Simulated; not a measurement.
Computed results, one entry a study.

```
! title: Surface bands of Pb(110), 9 layers, H below
! method: plane-wave DFT, PBE, built-in PAW (and 2 further levels or steps)
! program: unnamed code
! settings of one run: cutoff 420 eV, 8×12×1 k-mesh, Fermi-Dirac occupations, smearing width 0.05 eV, surface Pb(110), 9 layers, H below
! cost: 5 runs, 1.8 h in all on 4 threads of Arm Neoverse N1, shared host (the runs of this entry)
! notes: The program’s warnings: xc potential rough in thin density. The in-plane lattice is held at a typed value, so part of the relaxation answers the strain against the functional’s own lattice constant. Image-potential states are missing at this level, since the potential falls off too fast in the vacuum.
! work function, upper face: 3.68 eV
! work function, lower face: 3.88 eV
! largest split over 2k that stays linear in k: 0.312 eV Å
! surface-weighted level nearest the Fermi level at S: -2.39 eV
! surface-weighted level nearest the Fermi level at Y: -0.0536 eV
! surface-weighted level nearest the Fermi level at the zone centre: 0.156 eV
CELL_PARAMETERS angstrom
4.95000 0.00000 0.00000
0.00000 3.50018 0.00000
0.00000 0.00000 32.90071
ATOMIC_POSITIONS crystal
Pb 0.00000 0.00000 0.29728
Pb 0.50000 0.50000 0.34428
Pb 0.00000 0.00000 0.40729
Pb 0.50000 0.50000 0.46048
Pb 0.00000 0.00000 0.51368
Pb 0.50000 0.50000 0.56687
Pb 0.00000 0.00000 0.62336
Pb 0.50000 0.50000 0.67941
Pb 0.00000 0.00000 0.72611
H 0.50000 0.50000 0.28396
```

[Logs are printed without paths, hosts, clocks, repeated set-up lines and the standing remarks that a program may print on its own settings, such as how far it seeks lower states.]

[Hosts, paths, dates, database ids (printed as entryN), source tags and the programs' standing remarks are cut or masked in the printed files.]

[Maps of the electrostatic potential energy from the program leave out the sawtooth potential of an applied field or a dipole correction, so their vacuum need not be flat; planar profiles and work functions include it.]
